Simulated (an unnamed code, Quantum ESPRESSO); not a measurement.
# V(100), 5 layers: capacitance across a vacuum gap, part 2 of 6

Wanted: the capacitance of V(100), 5 layers by the effective screening medium.

Quantum ESPRESSO 7.5; plane-wave DFT, PBE, GBRV ultrasoft pseudopotentials; geometry by the unnamed code with PAW datasets.

So far. Step 2 (Geometry from the unnamed code): The relaxation lowers the energy by 31 meV an atom. Held were the atoms numbered 1, 2 and 3; the forces quoted are those on the free ones.

**3. Ground state: charge -0.0274 e**

ESM with bc3 puts vacuum below and a metal electrode at the cell's upper end, z = c/2, which holds the counter charge and sets the zero of potential. tot_charge counts missing electrons, so a negative value adds electrons. The energies and forces that the log prints for charged cells are not used here.

Level of this step: plane-wave DFT, PBE, GBRV ultrasoft pseudopotentials (Quantum ESPRESSO 7.5).

q0.in reads:

```
&control
  prefix = 'q0'
  outdir = './out'
  pseudo_dir = './pseudo'
  calculation = 'scf'
  tprnfor = .true.
/
&system
  ibrav = 0
  nat = 5
  ntyp = 1
  ecutwfc = 40
  ecutrho = 200
  occupations = 'smearing'
  smearing = 'mv'
  degauss = 0.02
  assume_isolated = 'esm'
  esm_bc = 'bc3'
  tot_charge = -0.0274
/
&electrons
  conv_thr = 1e-08
  mixing_beta = 0.4
  electron_maxstep = 120
  mixing_mode = 'local-TF'
/
ATOMIC_SPECIES
  V   50.9415  v_pbe_v1.4.uspp.F.UPF
CELL_PARAMETERS angstrom
  3.02000000000000 0.00000000000000 0.00000000000000
  0.00000000000000 3.02000000000000 0.00000000000000
  0.00000000000000 0.00000000000000 21.04000000000000
ATOMIC_POSITIONS crystal
  V   0.000000000000 0.000000000000 -0.019179151804
  V   0.500000000000 0.500000000000 0.052588909096
  V   0.000000000000 0.000000000000 0.124356969896
  V   0.500000000000 0.500000000000 0.196161573376
  V   -0.000000000000 -0.000000000000 0.256821737355
K_POINTS automatic
  8 8 1 0 0 0
```

The run is started by

```
$ OMP_NUM_THREADS=1 mpirun -n 4 pw.x -nk 4 -in q0.in > q0.out
```

Log:

```text
Program PWSCF v.7.5 starts
[citation notice left out]

     Parallel version (MPI & OpenMP), running on       4 processor cores
     Number of MPI processes:                 4
     Threads/MPI process:                     1

     MPI processes distributed on     1 nodes
[...]
Current dimensions of program PWSCF are:
     Max number of different atomic species (ntypx) = 10
     Max number of k-points (npk) =  40000
     Max angular momentum in pseudopotentials (lmaxx) =  4
     Message from routine setup:
     using ibrav=0 with symmetry is DISCOURAGED, use correct ibrav instead

     K-points division:     npool     =       4
     Subspace diagonalization in iterative solution of the eigenvalue problem:
     a serial algorithm will be used

     G-vector sticks info
     --------------------
     sticks:   dense  smooth     PW     G-vecs:    dense   smooth      PW
     Sum         517     421    137                61879    44357    7897

     Using Slab Decomposition

     bravais-lattice index     =            0
     lattice parameter (alat)  =       5.7070  a.u.
     unit-cell volume          =    1294.9596 (a.u.)^3
     number of atoms/cell      =            5
     number of atomic types    =            1
     number of electrons       =        65.03
     number of Kohn-Sham states=           39
     kinetic-energy cutoff     =      40.0000  Ry
     charge density cutoff     =     200.0000  Ry
     scf convergence threshold =      1.0E-08
     mixing beta               =       0.4000
     number of iterations used =            8  local-TF  mixing
     Exchange-correlation=  SLA  PW   PBX  PBC
                           (   1   4   3   4   0   0   0)

     Effective Screening Medium Method
     =================================
     Boundary Conditions: Vacuum-Slab-Metal
     total charge in unit cell        =  -0.0274
     grid points for fit at edges     =        4

     celldm(1)=   5.706973  celldm(2)=   0.000000  celldm(3)=   0.000000
     celldm(4)=   0.000000  celldm(5)=   0.000000  celldm(6)=   0.000000

     crystal axes: (cart. coord. in units of alat)
               a(1) = (   1.000000   0.000000   0.000000 )
               a(2) = (   0.000000   1.000000   0.000000 )
               a(3) = (   0.000000   0.000000   6.966887 )

     reciprocal axes: (cart. coord. in units 2 pi/alat)
               b(1) = (  1.000000  0.000000  0.000000 )
               b(2) = (  0.000000  1.000000  0.000000 )
               b(3) = (  0.000000  0.000000  0.143536 )

     PseudoPot. # 1 for V  read from file:
     ./pseudo/v_pbe_v1.4.uspp.F.UPF
     Pseudo is Ultrasoft + core correction, Zval = 13.0
     Generated by new atomic code, or converted to UPF format
     Using radial grid of  853 points,  6 beta functions with:
                l(1) =   0
                l(2) =   0
                l(3) =   1
                l(4) =   1
                l(5) =   2
                l(6) =   2
     Q(r) pseudized with  8 coefficients,  rinner =    1.100   1.100   1.100
                                                       1.100   1.100

     atomic species   valence    mass     pseudopotential
     V                13.00    50.94150     V ( 1.00)

      8 Sym. Ops. (no inversion) found

   Cartesian axes

     site n.     atom                  positions (alat units)
         1        V      tau(   1) = (   0.0000000   0.0000000  -0.1336190  )
         2        V      tau(   2) = (   0.5000000   0.5000000   0.3663810  )
         3        V      tau(   3) = (   0.0000000   0.0000000   0.8663810  )
         4        V      tau(   4) = (   0.5000000   0.5000000   1.3666356  )
         5        V      tau(   5) = (   0.0000000   0.0000000   1.7892481  )

     number of k points=    15  Marzari-Vanderbilt smearing, width (Ry)=  0.0200
                       cart. coord. in units 2pi/alat
        k(    1) = (   0.0000000   0.0000000   0.0000000), wk =   0.0312500
        k(    2) = (   0.0000000   0.1250000   0.0000000), wk =   0.1250000
        k(    3) = (   0.0000000   0.2500000   0.0000000), wk =   0.1250000
        k(    4) = (   0.0000000   0.3750000   0.0000000), wk =   0.1250000
        k(    5) = (   0.0000000  -0.5000000   0.0000000), wk =   0.0625000
        k(    6) = (   0.1250000   0.1250000   0.0000000), wk =   0.1250000
        k(    7) = (   0.1250000   0.2500000   0.0000000), wk =   0.2500000
        k(    8) = (   0.1250000   0.3750000   0.0000000), wk =   0.2500000
        k(    9) = (   0.1250000  -0.5000000   0.0000000), wk =   0.1250000
        k(   10) = (   0.2500000   0.2500000   0.0000000), wk =   0.1250000
[...]
k(   15) = (  -0.5000000  -0.5000000   0.0000000), wk =   0.0312500

     Dense  grid:    61879 G-vectors     FFT dimensions: (  25,  25, 180)

     Smooth grid:    44357 G-vectors     FFT dimensions: (  24,  24, 162)

     Check: negative core charge=   -0.000003

     Initial potential from superposition of free atoms

     starting charge      64.9939, renormalised to      65.0274

     negative rho (up, down):  4.046E-03 0.000E+00
     Starting wfcs are   50 randomized atomic wfcs

     Self-consistent Calculation

     iteration #  1     ecut=    40.00 Ry     beta= 0.40
     Davidson diagonalization with overlap
     ethr =  1.00E-02,  avg # of iterations =  2.0

     negative rho (up, down):  5.032E-03 0.000E+00

     total energy              =    -724.36614821 Ry
     estimated scf accuracy    <      15.49082520 Ry

     iteration #  2     ecut=    40.00 Ry     beta= 0.40
[...]
negative rho (up, down):  5.529E-03 0.000E+00

[...]
total energy              =    -724.30900821 Ry
     estimated scf accuracy    <       4.22799847 Ry

     iteration #  3     ecut=    40.00 Ry     beta= 0.40
[...]
negative rho (up, down):  4.823E-03 0.000E+00

[...]
total energy              =    -725.22038105 Ry
     estimated scf accuracy    <       4.70435412 Ry

     iteration #  4     ecut=    40.00 Ry     beta= 0.40
[...]
negative rho (up, down):  4.771E-03 0.000E+00

[...]
total energy              =    -725.26522652 Ry
     estimated scf accuracy    <       3.17078530 Ry

[...]
c_bands:  2 eigenvalues not converged
     c_bands:  3 eigenvalues not converged
[...]
negative rho (up, down):  5.575E-03 0.000E+00

[...]
total energy              =    -725.81796952 Ry
     estimated scf accuracy    <       9.30513688 Ry

     iteration # 10     ecut=    40.00 Ry     beta= 0.40
[...]
negative rho (up, down):  5.476E-03 0.000E+00

[...]
total energy              =    -725.67117335 Ry
     estimated scf accuracy    <       9.45038223 Ry

     iteration # 11     ecut=    40.00 Ry     beta= 0.40
[...]
negative rho (up, down):  5.115E-03 0.000E+00

[...]
total energy              =    -724.84828407 Ry
     estimated scf accuracy    <       8.36372290 Ry

     iteration # 12     ecut=    40.00 Ry     beta= 0.40
[...]
c_bands:  3 eigenvalues not converged
[...]
negative rho (up, down):  4.963E-03 0.000E+00

[...]
total energy              =    -725.17210880 Ry
     estimated scf accuracy    <       0.27188737 Ry

[... 68 further iterations ...]
     iteration # 81     ecut=    40.00 Ry     beta= 0.40
[...]
negative rho (up, down):  5.723E-03 0.000E+00

[...]
total energy              =    -725.17235066 Ry
     estimated scf accuracy    <       0.00000635 Ry

     iteration # 82     ecut=    40.00 Ry     beta= 0.40
[...]
negative rho (up, down):  5.689E-03 0.000E+00

[...]
total energy              =    -725.17224304 Ry
     estimated scf accuracy    <       0.00000568 Ry

     iteration # 83     ecut=    40.00 Ry     beta= 0.40
[...]
negative rho (up, down):  5.685E-03 0.000E+00

[...]
total energy              =    -725.17213451 Ry
     estimated scf accuracy    <       0.00000152 Ry

     iteration # 84     ecut=    40.00 Ry     beta= 0.40
[...]
negative rho (up, down):  5.689E-03 0.000E+00

[...]
total energy              =    -725.17207793 Ry
     estimated scf accuracy    <       0.00000055 Ry

     iteration # 85     ecut=    40.00 Ry     beta= 0.40
[...]
negative rho (up, down):  5.690E-03 0.000E+00

[...]
total energy              =    -725.17207705 Ry
     estimated scf accuracy    <       0.00000005 Ry

     iteration # 86     ecut=    40.00 Ry     beta= 0.40
[...]
negative rho (up, down):  5.692E-03 0.000E+00

[...]
total energy              =    -725.17206008 Ry
     estimated scf accuracy    <       0.00000005 Ry

     iteration # 87     ecut=    40.00 Ry     beta= 0.40
[...]
negative rho (up, down):  5.694E-03 0.000E+00

[...]
total energy              =    -725.17201736 Ry
     estimated scf accuracy    <       0.00000003 Ry

     iteration # 88     ecut=    40.00 Ry     beta= 0.40
[...]
negative rho (up, down):  5.696E-03 0.000E+00

[...]
total energy              =    -725.17201845 Ry
     estimated scf accuracy    <       0.00000002 Ry

     iteration # 89     ecut=    40.00 Ry     beta= 0.40
[...]
negative rho (up, down):  5.696E-03 0.000E+00

[...]
total energy              =    -725.17200885 Ry
     estimated scf accuracy    <       0.00000001 Ry

     iteration # 90     ecut=    40.00 Ry     beta= 0.40
[...]
negative rho (up, down):  5.698E-03 0.000E+00

[...]
End of self-consistent calculation

          k = 0.0000 0.0000 0.0000 (  5501 PWs)   bands (ev):

   -66.3760 -66.2201 -65.9755 -65.8269 -65.6486 -40.2811 -40.1774 -40.1629
   -40.1629 -40.0591 -40.0591 -39.9276 -39.7937 -39.7937 -39.6862 -39.5394
   -39.5394 -39.4296 -39.3247 -39.3247  -8.2931  -6.9398  -5.3593  -5.1093
    -4.9052  -4.5245  -4.3303  -2.9225  -2.2122  -2.1317  -1.9616  -1.9219
    -1.9219  -1.7342  -1.7342  -1.5121  -1.5120  -1.4325  -1.2815

          k = 0.0000 0.1250 0.0000 (  5505 PWs)   bands (ev):

   -66.3723 -66.2130 -65.9680 -65.8299 -65.6541 -40.2866 -40.2064 -40.1895
   -40.1545 -40.0849 -40.0413 -39.9035 -39.8560 -39.7849 -39.6349 -39.5720
   -39.5477 -39.4053 -39.3432 -39.3410  -7.9964  -6.6846  -5.2041  -4.9637
    -4.7377  -4.4863  -4.1565  -2.9787  -2.3855  -2.3559  -2.1829  -2.1477
    -1.9154  -1.8302  -1.7217  -1.6247  -1.4019  -1.0308  -0.9513

          k = 0.0000 0.2500 0.0000 (  5545 PWs)   bands (ev):

   -66.3631 -66.1955 -65.9468 -65.8393 -65.6684 -40.3073 -40.2722 -40.2415
   -40.1413 -40.1344 -39.9950 -39.9225 -39.8903 -39.7579 -39.6099 -39.5853
   -39.5709 -39.3942 -39.3936 -39.3522  -7.1733  -6.0368  -4.9674  -4.7285
    -4.4972  -4.2736  -3.5262  -2.8490  -2.8149  -2.6305  -2.6265  -2.2879
    -2.1890  -1.9611  -1.7828  -1.1454  -1.1075  -0.8766  -0.8374

          k = 0.0000 0.3750 0.0000 (  5558 PWs)   bands (ev):

   -66.3540 -66.1776 -65.9163 -65.8568 -65.6843 -40.3461 -40.3194 -40.2840
   -40.2047 -40.1142 -39.9608 -39.9429 -39.9027 -39.7116 -39.6175 -39.6053
   -39.5735 -39.4579 -39.3985 -39.3439  -6.0614  -5.4536  -4.9337  -4.6363
    -4.4289  -3.6969  -3.1908  -3.0131  -2.8263  -2.6841  -2.5502  -2.4563
    -2.2777  -1.8286  -1.6120  -1.3723  -0.8455  -0.7264  -0.6907

          k = 0.0000-0.5000 0.0000 (  5556 PWs)   bands (ev):

   -66.3502 -66.1700 -65.8864 -65.8808 -65.6915 -40.3618 -40.3449 -40.2922
   -40.2340 -40.1059 -39.9778 -39.9193 -39.9080 -39.6574 -39.6491 -39.6276
   -39.5603 -39.4921 -39.4020 -39.3391  -5.3547  -5.2469  -5.0741  -4.5645
    -4.4524  -3.3037  -3.2821  -3.1661  -2.8294  -2.5955  -2.5226  -2.4324
    -2.4288  -1.6539  -1.5238  -1.3665  -0.7737  -0.5983  -0.4317

          k = 0.1250 0.1250 0.0000 (  5536 PWs)   bands (ev):

   -66.3687 -66.2065 -65.9608 -65.8325 -65.6587 -40.2888 -40.2150 -40.1884
   -40.1797 -40.0929 -40.0626 -39.8918 -39.8469 -39.8193 -39.6183 -39.5787
   -39.5505 -39.4092 -39.3716 -39.3281  -7.7081  -6.4251  -5.0135  -4.7888
    -4.5982  -4.2913  -4.1427  -3.0807  -2.7423  -2.4127  -2.3245  -2.1506
    -1.9580  -1.8772  -1.7874  -1.6768  -1.4753  -0.9982  -0.8761

[...]
the Fermi energy is    -2.1477 ev

!    total energy              =    -725.17199341 Ry
     estimated scf accuracy    <          6.0E-09 Ry
     smearing contrib. (-TS)   =       0.00191819 Ry
     internal energy E=F+TS    =    -725.17391160 Ry

     The total energy is F=E-TS. E is the sum of the following terms:
     one-electron contribution =  -41765.82991258 Ry
     hartree contribution      =   20868.34624596 Ry
     xc contribution           =     -97.89874225 Ry
     ewald contribution        =   20270.20849727 Ry

     convergence has been achieved in  90 iterations

     negative rho (up, down):  5.698E-03 0.000E+00

     Forces acting on atoms (cartesian axes, Ry/au):

     atom    1 type  1   force =     0.00000000    0.00000000    0.05097764
     atom    2 type  1   force =     0.00000000    0.00000000   -0.04018807
     atom    3 type  1   force =     0.00000000    0.00000000   -0.01115817
     atom    4 type  1   force =     0.00000000    0.00000000    0.00127658
     atom    5 type  1   force =     0.00000000    0.00000000   -0.00175207

     Total force =     0.065901     Total SCF correction =     0.000699

[...]
=------------------------------------------------------------------------------=
   JOB DONE.
=------------------------------------------------------------------------------=
[...]
```

Hardware: 4 MPI ranks of Arm Neoverse V2, shared host.

Numbers from this step:

```
Fermi energy                                                   : -2.148 eV
slope of the potential below                                   : -0.003548 eV/Å
vacuum line at the lower end of the cell, over the Fermi level : 3.859 eV
slope of the potential above                                   : -0.5327 eV/Å
vacuum line at the upper end of the cell, over the Fermi level : 2.151 eV
```

The potential energy, planar mean oscillates, so the rows of the table below give means over windows of 1.52 Å about each position, cut where the curve ends. Its maxima inside the range that stand out by 2 % of the span (Å: eV): 0.3: -5.91, 1.9: -5.94, 3.4: -5.92, 4.8: -9.97, 7.8: 3.34. Its minima: -0.3: -14.2, 1.1: -13.9, 2.6: -14.1, 4.2: -14.3, 5.4: -14.6.

Electrostatic potential energy of an electron; zero at the Fermi level. Potential energy, planar mean against z; means over each step:

z (Å), potential energy, planar mean (eV) and a bar from the least value:
```
    -9.76        3.9 ##############################
    -8.24        3.9 ##############################
    -6.72        3.8 ##############################
    -5.20        3.8 ##############################
    -3.68        3.8 ##############################
    -2.16        2.7 ############################
    -0.64       -8.8 ###
     0.88      -10.0 #
     2.40      -10.1 #
     3.92      -10.5 
     5.44      -10.4 
     6.96        2.1 ##########################
     8.48        3.1 #############################
    10.00        2.5 ###########################
```

Routines nest. By routine:

```csv
routine,calls
PWSCF,1
electrons,1
c_bands,90
cegterg,360
h_psi,2055
fftw,81510
vloc_psi,2055
sum_band,90
mix_rho,90
ffts,8682
calbec,2431
add_vuspsi,2055
s_psi,2055
h_psi:calbec,2055
```

The run needed 90 iterations to bring the estimated error under 1e-08 Ry.

Inside the slab this potential holds the local part of the pseudopotentials, which can be repulsive at the nuclei; only its value in the vacuum has a meaning of its own.

Gauss's law asks for a slope of 180.95 q/A = -0.544 eV/Å in the gap; the run gives -0.533.

(Part 2 of 6 ends here.)

[Logs are printed without paths, hosts, clocks, repeated set-up lines and the standing remarks that a program may print on its own settings, such as how far it seeks lower states.]

[Hosts, paths, dates, database ids (printed as entryN), source tags and the programs' standing remarks are cut or masked in the printed files.]

[Maps of the electrostatic potential energy from the unnamed code leave out the sawtooth potential of an applied field or a dipole correction, so their vacuum need not be flat; planar profiles and work functions include it.]
